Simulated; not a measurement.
# honeycomb BeO on Os(0001): work function and capacitance

Aim: how a film of honeycomb BeO changes the work function of Os(0001), and how thick it looks to a field.

Program: an electronic-structure code. Level of theory: plane-wave DFT, PBEsol-D3(BJ), built-in PAW. Results are calculated unless marked as measured.

### Step 1. Set-up

The cell holds 4 atoms: 4 Os. Cell: a = 2.680 Å, b = 2.680 Å, c = 24.606 Å, α = 90.0°, β = 90.0°, γ = 120.0°. Vacuum lies along c.

### Step 2. The bare metal

The metal alone, strained to the film's lattice, gives the work function from which the change is counted. The dipole correction removes the false field that a one-sided slab makes across the periodic vacuum, so each face gets a flat vacuum level of its own.

input.yaml

```yaml
crystal:
  lattice:
    - [2.68, 0.0, 0.0]
    - [-1.34, 2.3209480821, 0.0]
    - [0.0, 0.0, 24.6056653321]
  atoms:
    - { symbol: Os, position: [0.33333333, 0.66666667, 0.3657694226] }
    - { symbol: Os, position: [0.0, 0.0, 0.4552564742] }
    - { symbol: Os, position: [0.33333333, 0.66666667, 0.5447435258] }
    - { symbol: Os, position: [0.0, 0.0, 0.6342305774] }
kpoints:
  mp_grid: { grid: [18, 18, 1] }
hamiltonian:
  xc: pbesol
  dispersion: d3bj
scf:
  occupations: { method: fermi_dirac, width: 0.1 }
  convergence: { dr2_threshold: 1.0e-09 }
efield:
  axis: 3
  dipole_correction: true
  ramp_position: 0.97
  ramp_width: 0.06
relax:
  f_tol: 0.005
  max_steps: 90
  constraints: [{ sites: [0, 1] }]
output:
  write_potential: true
  write_density: true
  volumetric_format: npy
```

Run with:

```console
$ dft run input.yaml --threads 4 --pin off --max-ram 12288MiB --backend cpu --events-out ev --progress --plain --runs-dir out
```

Numbers of over 12 decimals in the logs are rounded to 6 here.

Log:

```text
Engine: dft, aarch64-unknown-linux-gnu
Pseudopotentials: kind: paw
Pseudopotential: Os, paw, valence charge 16, recommended cutoff 420 eV (normal), Os.paw
Functional definition: PBEsol
  exchange = pbesol_x
  correlation = pbesol_c
Crystal: 4 atoms, lattice volume = 153.051 Å³
Basis set: ecut = 420 eV, 3065 PW (Γ), exchange–correlation on 36×36×360 points (8 copies of the dense FFT grid, shifted against one another)
Bands: 39, of which v1, the nominal top of the filled ones, is band 32 counted from 1 (31 counted from 0)
Symmetry: 6 space group operations
k-points: 37 of 324 (time reversal used)
Non-local potential: Os, projectors of the file, l = 0: 3, l = 1: 2, l = 2: 2, l = 3: 1
PAW form: soft (Blöchl's): semilocal exchange-correlation on the pseudo side does not see the compensation charge
PAW frozen core: Os, regenerated for the run's functional, and the local potential with it (the file was generated under x = pbe(κ = 0.804, μ = 0.219515), c = pbe(β = 0.066725))
PAW one-centre angular grid: Os, 590 points (default); XC on 64 Gauss nodes
Initial density: superposition of atomic densities (neutral atoms: chi_scale 0, normalization atom), corrected by the library's trained network
Initial wavefunctions: pseudopotential atomic-orbital guess
Functional: x = pbesol(κ = 0.804, μ = 0.123457), c = pbesol(β = 0.046)
SCF iter   1: F=—  HF=-45003.370235 eV  |F-HF|=—  |Δ(HF+E_count)|=         —  Δρ=7.11e-3  dr2=2.93e-1  ethr=1.77e-3  p=0.000 e·Å  D=9.01e-14 V/Å  ΔV_dip=-0.00 eV  dr2_dipole=9.43e-8  V_vac-E_F(+/−)=5.35/5.35 eV  ⟨swp⟩=8.8  Hψ=7412  notcnv=0
efield: sawtooth ramp at fractional position 0.9700 (set: `efield.ramp_position`, or a place that a band, a saddle search or an elastic batch's reference lends), width 0.0600; the density the first Hamiltonian is built on has a dipole p = 0.000 e·Å; the dipole correction subtracts the counter field D = 9.01e-14 V/Å, which shifts the + side's vacuum level by -0.00 eV against the − side's; the planar-averaged density in the ramp window peaks in size at 5.3e-5 e/Å³
preconditioner: auto → LDOS  [metal: Δε(μ)=0.035 eV  Ē_g=5.900 eV  σ=0.100 eV  W_gap=0.09  n_scr=18 (ndim 8)  ℏωp=17.0 eV  f_vac=0.575  D(μ)=3.18/eV (n_scr^D=14)  β→1.0]
SCF iter   2: F=—  HF=-45003.373923 eV  |F-HF|=—  |Δ(HF+E_count)|=   3.69e-3  Δρ=3.47e-3  dr2=6.43e-2  ethr=4.57e-4  p=-0.000 e·Å  D=-1.55e-5 V/Å  ΔV_dip=0.00 eV  dr2_dipole=5.69e-8  V_vac-E_F(+/−)=5.53/5.53 eV  ⟨swp⟩=2.0  Hψ=2528  notcnv=0
SCF iter   3: F=—  HF=-45003.363730 eV  |F-HF|=—  |Δ(HF+E_count)|=   1.02e-2  Δρ=1.37e-3  dr2=1.06e-2  ethr=1.00e-4  p=-0.000 e·Å  D=-6.10e-6 V/Å  ΔV_dip=0.00 eV  dr2_dipole=1.01e-8  V_vac-E_F(+/−)=5.57/5.57 eV  ⟨swp⟩=2.3  Hψ=2490  notcnv=0
SCF iter   4: F=—  HF=-45003.361525 eV  |F-HF|=—  |Δ(HF+E_count)|=   2.20e-3  Δρ=2.47e-4  dr2=1.36e-4  ethr=1.66e-5  p=-0.000 e·Å  D=-4.05e-6 V/Å  ΔV_dip=0.00 eV  dr2_dipole=2.90e-9  V_vac-E_F(+/−)=5.56/5.56 eV  ⟨swp⟩=2.5  Hψ=2290  notcnv=0
SCF iter   5: F=—  HF=-45003.361555 eV  |F-HF|=—  |Δ(HF+E_count)|=   3.09e-5  Δρ=6.89e-5  dr2=3.57e-6  ethr=2.13e-7  p=-0.000 e·Å  D=-2.08e-6 V/Å  ΔV_dip=0.00 eV  dr2_dipole=6.52e-10  V_vac-E_F(+/−)=5.56/5.56 eV  ⟨swp⟩=3.1  Hψ=2940  notcnv=0
SCF iter   6: F=—  HF=-45003.361563 eV  |F-HF|=—  |Δ(HF+E_count)|=   7.64e-6  Δρ=1.80e-5  dr2=6.68e-7  ethr=5.58e-9  p=-0.000 e·Å  D=-1.04e-6 V/Å  ΔV_dip=0.00 eV  dr2_dipole=2.75e-11  V_vac-E_F(+/−)=5.57/5.57 eV  ⟨swp⟩=3.3  Hψ=2987  notcnv=0
SCF iter   7: F=—  HF=-45003.361564 eV  |F-HF|=—  |Δ(HF+E_count)|=   1.11e-6  Δρ=5.62e-6  dr2=5.38e-8  ethr=1.04e-9  p=-0.000 e·Å  D=-2.15e-7 V/Å  ΔV_dip=0.00 eV  dr2_dipole=1.49e-13  V_vac-E_F(+/−)=5.57/5.57 eV  ⟨swp⟩=3.1  Hψ=2484  notcnv=0
SCF iter   8: F=—  HF=-45003.361564 eV  |F-HF|=—  |Δ(HF+E_count)|=   8.65e-8  Δρ=1.51e-6  dr2=2.55e-9  ethr=8.41e-11  p=-0.000 e·Å  D=-1.82e-7 V/Å  ΔV_dip=0.00 eV  dr2_dipole=1.50e-13  V_vac-E_F(+/−)=5.57/5.57 eV  ⟨swp⟩=2.9  Hψ=2852  notcnv=0
SCF iter   9: F=-45003.361564 eV  HF=-45003.361564 eV  |F-HF|=1.70e-9  |Δ(HF+E_count)|=   2.44e-8  Δρ=2.56e-7  dr2=1.05e-10  ethr=1.56e-12  p=0.000 e·Å  D=2.60e-8 V/Å  ΔV_dip=-0.00 eV  dr2_dipole=1.26e-13  V_vac-E_F(+/−)=5.57/5.57 eV  ⟨swp⟩=10.5  Hψ=9796  notcnv=0
SCF 1 converged in 9 iterations: F = -45003.361564 eV  dr2 = 1.05e-10
  greatest PAW one-centre occupation: 1.000 electrons in one spin orbital (limit 2), on the Os atom at site 1 (counted from 0), in its partial waves of l = 0
relax step   1: F+E_penalty+E_count = -45003.36156430 eV  Δ(F+E_penalty+E_count) = +0.000e0 eV  max|allowed force component| = 1.257e0 eV/Å  Δτ_max = 0.0000 Å  (9 SCF iters, accepted)
Initial density: handed on by an earlier stage of this run
Initial wavefunctions: those handed on with the density
iter 1 solved again at ethr=1.19e-3 eV; its pass at ethr=3.10e-3 eV (dr2=7.64e-1 eV) is discarded
SCF iter   1: F=—  HF=-45003.459803 eV  |F-HF|=—  |Δ(HF+E_count)|=         —  Δρ=9.44e-3  dr2=7.27e-1  ethr=1.19e-3  p=0.000 e·Å  D=1.39e-7 V/Å  ΔV_dip=-0.00 eV  dr2_dipole=2.19e-1  V_vac-E_F(+/−)=5.54/5.54 eV  ⟨swp⟩=1.9  Hψ=6087  notcnv=0
efield: sawtooth ramp at fractional position 0.9700 (set: `efield.ramp_position`, or a place that a band, a saddle search or an elastic batch's reference lends), width 0.0600; the density the first Hamiltonian is built on has a dipole p = 0.000 e·Å; the dipole correction subtracts the counter field D = 1.39e-7 V/Å, which shifts the + side's vacuum level by -0.00 eV against the − side's; the planar-averaged density in the ramp window peaks in size at 4.5e-6 e/Å³
preconditioner: auto → LDOS  [metal: Δε(μ)=0.054 eV  Ē_g=6.094 eV  σ=0.100 eV  W_gap=0.13  n_scr=18 (ndim 8)  ℏωp=17.0 eV  f_vac=0.583  D(μ)=2.88/eV (n_scr^D=14)  β→1.0]
SCF iter   2: F=—  HF=-45003.460824 eV  |F-HF|=—  |Δ(HF+E_count)|=   1.02e-3  Δρ=6.06e-3  dr2=2.21e-1  ethr=1.14e-3  p=0.007 e·Å  D=8.40e-3 V/Å  ΔV_dip=-0.21 eV  dr2_dipole=1.96e-4  V_vac-E_F(+/−)=5.34/5.55 eV  ⟨swp⟩=2.6  Hψ=2400  notcnv=0
SCF iter   3: F=—  HF=-45003.421160 eV  |F-HF|=—  |Δ(HF+E_count)|=   3.97e-2  Δρ=1.10e-3  dr2=4.79e-3  ethr=3.46e-4  p=0.004 e·Å  D=4.26e-3 V/Å  ΔV_dip=-0.10 eV  dr2_dipole=9.49e-6  V_vac-E_F(+/−)=5.45/5.55 eV  ⟨swp⟩=2.9  Hψ=2837  notcnv=0
SCF iter   4: F=—  HF=-45003.420202 eV  |F-HF|=—  |Δ(HF+E_count)|=   9.58e-4  Δρ=3.88e-4  dr2=5.41e-4  ethr=7.48e-6  p=0.004 e·Å  D=4.20e-3 V/Å  ΔV_dip=-0.10 eV  dr2_dipole=7.47e-5  V_vac-E_F(+/−)=5.44/5.54 eV  ⟨swp⟩=2.9  Hψ=2894  notcnv=0
[...]
SCF iter   2: F=—  HF=-45003.452183 eV  |F-HF|=—  |Δ(HF+E_count)|=   1.06e-3  Δρ=2.12e-3  dr2=2.87e-2  ethr=6.81e-5  p=0.001 e·Å  D=7.37e-4 V/Å  ΔV_dip=-0.02 eV  dr2_dipole=2.77e-4  V_vac-E_F(+/−)=5.55/5.56 eV  ⟨swp⟩=3.0  Hψ=2919  notcnv=0
SCF iter   3: F=—  HF=-45003.446896 eV  |F-HF|=—  |Δ(HF+E_count)|=   5.29e-3  Δρ=4.09e-4  dr2=1.51e-3  ethr=4.49e-5  p=0.001 e·Å  D=1.62e-3 V/Å  ΔV_dip=-0.04 eV  dr2_dipole=2.35e-4  V_vac-E_F(+/−)=5.52/5.56 eV  ⟨swp⟩=2.2  Hψ=2039  notcnv=0
SCF iter   4: F=—  HF=-45003.446685 eV  |F-HF|=—  |Δ(HF+E_count)|=   2.11e-4  Δρ=1.70e-4  dr2=1.56e-4  ethr=2.36e-6  p=0.002 e·Å  D=1.82e-3 V/Å  ΔV_dip=-0.04 eV  dr2_dipole=7.46e-6  V_vac-E_F(+/−)=5.51/5.56 eV  ⟨swp⟩=2.0  Hψ=2136  notcnv=0
SCF iter   5: F=—  HF=-45003.446658 eV  |F-HF|=—  |Δ(HF+E_count)|=   2.73e-5  Δρ=5.20e-5  dr2=4.64e-6  ethr=2.43e-7  p=0.002 e·Å  D=1.86e-3 V/Å  ΔV_dip=-0.05 eV  dr2_dipole=1.37e-7  V_vac-E_F(+/−)=5.51/5.56 eV  ⟨swp⟩=2.9  Hψ=2653  notcnv=0
SCF iter   6: F=—  HF=-45003.446659 eV  |F-HF|=—  |Δ(HF+E_count)|=   9.78e-7  Δρ=1.94e-5  dr2=1.30e-6  ethr=7.26e-9  p=0.002 e·Å  D=1.97e-3 V/Å  ΔV_dip=-0.05 eV  dr2_dipole=7.99e-9  V_vac-E_F(+/−)=5.51/5.56 eV  ⟨swp⟩=2.8  Hψ=2752  notcnv=0
SCF iter   7: F=—  HF=-45003.446659 eV  |F-HF|=—  |Δ(HF+E_count)|=   3.89e-7  Δρ=6.05e-6  dr2=1.50e-7  ethr=2.04e-9  p=0.002 e·Å  D=1.98e-3 V/Å  ΔV_dip=-0.05 eV  dr2_dipole=4.98e-9  V_vac-E_F(+/−)=5.51/5.56 eV  ⟨swp⟩=2.4  Hψ=2125  notcnv=0
SCF iter   8: F=—  HF=-45003.446659 eV  |F-HF|=—  |Δ(HF+E_count)|=   7.63e-8  Δρ=1.27e-6  dr2=2.76e-9  ethr=2.35e-10  p=0.002 e·Å  D=2.00e-3 V/Å  ΔV_dip=-0.05 eV  dr2_dipole=2.27e-10  V_vac-E_F(+/−)=5.51/5.56 eV  ⟨swp⟩=3.0  Hψ=2644  notcnv=0
SCF iter   9: F=-45003.446659 eV  HF=-45003.446659 eV  |F-HF|=9.82e-10  |Δ(HF+E_count)|=   9.80e-9  Δρ=2.55e-7  dr2=3.32e-10  ethr=1.56e-12  p=0.002 e·Å  D=2.00e-3 V/Å  ΔV_dip=-0.05 eV  dr2_dipole=2.11e-11  V_vac-E_F(+/−)=5.51/5.56 eV  ⟨swp⟩=10.2  Hψ=10337  notcnv=0
SCF 3 converged in 9 iterations: F = -45003.446659 eV  dr2 = 3.32e-10
relax step   3: F+E_penalty+E_count = -45003.44665902 eV  Δ(F+E_penalty+E_count) = -2.637e-2 eV  max|allowed force component| = 6.050e-2 eV/Å  Δτ_max = 0.0461 Å  (9 SCF iters, accepted)
SCF iter   1: F=—  HF=-45003.446784 eV  |F-HF|=—  |Δ(HF+E_count)|=         —  Δρ=1.41e-4  dr2=1.29e-4  ethr=2.52e-6  p=0.002 e·Å  D=2.00e-3 V/Å  ΔV_dip=-0.05 eV  dr2_dipole=3.63e-5  V_vac-E_F(+/−)=5.51/5.56 eV  ⟨swp⟩=2.5  Hψ=2661  notcnv=0
efield: sawtooth ramp at fractional position 0.9700 (set: `efield.ramp_position`, or a place that a band, a saddle search or an elastic batch's reference lends), width 0.0600; the density the first Hamiltonian is built on has a dipole p = 0.002 e·Å; the dipole correction subtracts the counter field D = 2.00e-3 V/Å, which shifts the + side's vacuum level by -0.05 eV against the − side's; the planar-averaged density in the ramp window peaks in size at 4.0e-6 e/Å³
preconditioner: auto → LDOS  [metal: Δε(μ)=0.015 eV  Ē_g=6.022 eV  σ=0.100 eV  W_gap=0.04  n_scr=18 (ndim 8)  ℏωp=17.0 eV  f_vac=0.578  D(μ)=3.04/eV (n_scr^D=14)  β→1.0]
SCF iter   2: F=—  HF=-45003.446790 eV  |F-HF|=—  |Δ(HF+E_count)|=   6.06e-6  Δρ=1.42e-4  dr2=1.22e-4  ethr=2.02e-7  p=0.002 e·Å  D=1.82e-3 V/Å  ΔV_dip=-0.04 eV  dr2_dipole=2.40e-7  V_vac-E_F(+/−)=5.51/5.56 eV  ⟨swp⟩=3.0  Hψ=2944  notcnv=0
SCF iter   3: F=—  HF=-45003.446770 eV  |F-HF|=—  |Δ(HF+E_count)|=   2.01e-5  Δρ=3.18e-5  dr2=4.94e-6  ethr=1.91e-7  p=0.002 e·Å  D=1.91e-3 V/Å  ΔV_dip=-0.05 eV  dr2_dipole=3.93e-7  V_vac-E_F(+/−)=5.51/5.56 eV  ⟨swp⟩=2.1  Hψ=2079  notcnv=0
SCF iter   4: F=—  HF=-45003.446765 eV  |F-HF|=—  |Δ(HF+E_count)|=   4.35e-6  Δρ=6.24e-6  dr2=1.13e-7  ethr=7.72e-9  p=0.002 e·Å  D=1.91e-3 V/Å  ΔV_dip=-0.05 eV  dr2_dipole=4.59e-10  V_vac-E_F(+/−)=5.51/5.56 eV  ⟨swp⟩=3.0  Hψ=2795  notcnv=0
SCF iter   5: F=—  HF=-45003.446765 eV  |F-HF|=—  |Δ(HF+E_count)|=   2.79e-8  Δρ=3.06e-6  dr2=1.25e-8  ethr=1.77e-10  p=0.002 e·Å  D=1.91e-3 V/Å  ΔV_dip=-0.05 eV  dr2_dipole=3.09e-10  V_vac-E_F(+/−)=5.51/5.56 eV  ⟨swp⟩=3.0  Hψ=2897  notcnv=0
SCF iter   6: F=—  HF=-45003.446765 eV  |F-HF|=—  |Δ(HF+E_count)|=   3.27e-8  Δρ=1.26e-6  dr2=4.78e-9  ethr=1.96e-11  p=0.002 e·Å  D=1.92e-3 V/Å  ΔV_dip=-0.05 eV  dr2_dipole=8.97e-12  V_vac-E_F(+/−)=5.51/5.56 eV  ⟨swp⟩=3.0  Hψ=2819  notcnv=0
SCF iter   7: F=-45003.446765 eV  HF=-45003.446765 eV  |F-HF|=8.66e-10  |Δ(HF+E_count)|=   7.31e-9  Δρ=2.84e-7  dr2=2.04e-10  ethr=1.56e-12  p=0.002 e·Å  D=1.92e-3 V/Å  ΔV_dip=-0.05 eV  dr2_dipole=2.50e-11  V_vac-E_F(+/−)=5.51/5.56 eV  ⟨swp⟩=7.9  Hψ=10132  notcnv=0
SCF 4 converged in 7 iterations: F = -45003.446765 eV  dr2 = 2.04e-10
relax step   4: F+E_penalty+E_count = -45003.44676542 eV  Δ(F+E_penalty+E_count) = -1.064e-4 eV  max|allowed force component| = 1.215e-3 eV/Å  Δτ_max = 0.0026 Å  (7 SCF iters, accepted)
NSCF: frozen V_eff on 37 k-points
the band table was solved once a step of the walk had ended and its energy, with any forces and stress, was formed, with the checks that follow a solve (6480 applications of the Hamiltonian). They found nothing against the state; the energy, forces and stress were not computed again (output.eigenvalues in the input reference)
SCF converged after 7 iterations
Free energy (F): -45003.446765 eV
Harris-Foulkes:  -45003.446765 eV  (|F-HF|=8.66e-10)
Internal energy: -45003.343719 eV  (E = F + TS)
E sigma→0 (E₀):  -45003.395242 eV
Entropy (-TS):   -0.103046 eV (-25.761 meV/atom)
Fermi energy:    5.965761 eV
Dipole field:    D = 0.001929 V/Å  (p = 0.001631 e·Å, saw-weighted, corrected)
Work function:   Φ+ = 5.5117 eV   Φ− = 5.5592 eV
Levels:          The Fermi level and band energies are counted from a zero that moves with the ramp; work functions are not
--- Per-component energies (eV) ---
  E_band       = -1533.653430
  E_kinetic    = 2248.162711
  E_local      = -108327.157016  (includes V_loc(G=0)·N_el)
  E_nonlocal   = 6.433189
  E_hartree    = 53260.055217
  E_xc         = -1059.035689
  E_vxc        = -1132.499458  (∫ρ·V_xc dr)
  E_paw        = -35520.084459  (= ΣΔE_a)
  E_vpaw       = -848.709278  (= ΣTr[D̂ρ^β])
  E_aug_tail   = -0.000287  (compensation charges beyond the density's cutoff)
  E_efield     = 0.000002  (sawtooth field / dipole correction)
  E_vefield    = 0.005950  (∫n·V_field dr)
  E_ewald      = 44389.165172
  E_disp       = -1.874290  (pairwise vdW)
  E_core_change = 0.991732  (= ΣΔE_core)
  E_smearing   = -0.103046  (= −TS)
  E_closure    = -0.000000  (closes the sum)
  Σ components = -45003.446765   (vs F -45003.446765, Δ=0.00e0)
--- Forces (eV/Å), atoms counted from 1 ---
  atom   1  Os     0.00000000    -0.00000000     1.10210977
  atom   2  Os    -0.00000000     0.00000000    -1.10215284
  atom   3  Os     0.00000000    -0.00000000    -0.00117121
  atom   4  Os     0.00000000     0.00000000     0.00121489
  max |Σ_I F_I| component: 6.08e-7 eV/Å
--- Band table (eV; the first three rows and the last of 37) ---
  k-point 0: bands = [... 28 lower, 3.4840, 3.6920, 3.6920, 5.2224, 5.2224, 5.2318, 6.1864, 6.5289, ... 3 higher]
  k-point 1: bands = [... 28 lower, 3.5821, 3.6219, 3.7936, 4.9750, 5.1682, 5.2601, 5.7379, 6.4853, ... 3 higher]
  k-point 2: bands = [... 28 lower, 3.5665, 3.8520, 4.0863, 4.5179, 4.9122, 5.0767, 5.4732, 6.3785, ... 3 higher]
  k-point 36: bands = [... 28 lower, 3.4339, 4.4041, 5.1581, 6.8852, 6.9731, 7.0133, 7.6929, 7.7850, ... 3 higher]
--- Relaxed structure (4 steps of the walk, 4 accepted, 0 SCFs on fresh bases) ---
  F+E_penalty+E_count = -45003.44676542 eV   max|allowed force component| = 1.215e-3 eV/Å
  atoms:
    - { symbol: Os, position: [0.333333, 0.666667, 0.365769] }
    - { symbol: Os, position: [-1.8503717008154225e-17, 2.7755575615628914e-17, 0.4552564742] }
    - { symbol: Os, position: [0.333333, 0.666667, 0.542853] }
    - { symbol: Os, position: [-2.5496933266361858e-17, 2.7755575615628914e-17, 0.628289] }
```

The job ended after 23 s (4 threads of Arm Neoverse V1, shared host; peak memory 0.52 GiB).

Step by step:

```csv
step,energy less that of the first step (eV),largest force component (eV/Å)
1,0.0000,1.2570
2,-0.0587,0.9441
3,-0.0851,0.0605
4,-0.0852,0.0012
```

The run keeps the 6 symmetry operations that it works with, so distortions that break them were not tested.

The atoms that moved most (Å):

```csv
atom,dx,dy,dz,length
Os4,0.000,0.000,-0.146,0.146
Os3,0.000,0.000,-0.047,0.047
```

Final coordinates:

```xyz
4
Lattice="2.6800 0.0000 0.0000 -1.3400 2.3209 0.0000 0.0000 0.0000 24.6057" Properties=species:S:1:pos:R:3
Os    0.0000    1.5473    9.0000
Os    0.0000    0.0000   11.2019
Os    0.0000    1.5473   13.3573
Os    0.0000    0.0000   15.4595
```

This step gave:

* energy at zero smearing: -45003.3952 eV
* work function, upper face: 5.512 eV
* work function, lower face: 5.559 eV
* dipole along the normal: 0.001631 e·Å
* step between the vacuum levels: -0.04746 eV

Running mean over 2.202 and then 2.9 Å of the planar mean; the ramp of the sawtooth is left out. Table of electron's electrostatic potential energy less the Fermi level by z:

```csv
z (Å),electron's electrostatic potential energy less the Fermi level (eV)
3.5,5.56
4.0,5.56
4.5,5.55
5.0,5.52
5.5,5.40
6.0,4.96
6.5,3.70
7.0,1.42
7.5,-1.54
8.0,-4.67
8.5,-7.73
9.0,-10.4
9.5,-12.2
10.0,-13.0
10.5,-13.3
11.0,-13.5
11.5,-13.6
12.0,-13.7
12.5,-13.8
13.0,-14.0
13.5,-14.0
14.0,-13.9
14.5,-13.6
15.0,-12.7
15.5,-10.7
16.0,-7.79
16.5,-4.55
17.0,-1.36
17.5,1.58
18.0,3.78
18.5,4.96
19.0,5.37
19.5,5.47
20.0,5.50
20.5,5.51
21.0,5.51
21.5,5.51
```

The relaxation took 4 steps and lowered the energy by 0.085 eV; the largest force on the free atoms ends at 0.0012 eV/Å.

The work function of the upper face is 5.51 eV.

[end of part 1 of 5]

[Logs are printed without paths, hosts, clocks, repeated set-up lines and the standing remarks that a program may print on its own settings, such as how far it seeks lower states.]

[Hosts, paths, dates, database ids (printed as entryN), source tags and the programs' standing remarks are cut or masked in the printed files.]

[Maps of the electrostatic potential energy from the program leave out the sawtooth potential of an applied field or a dipole correction, so their vacuum need not be flat; planar profiles and work functions include it.]
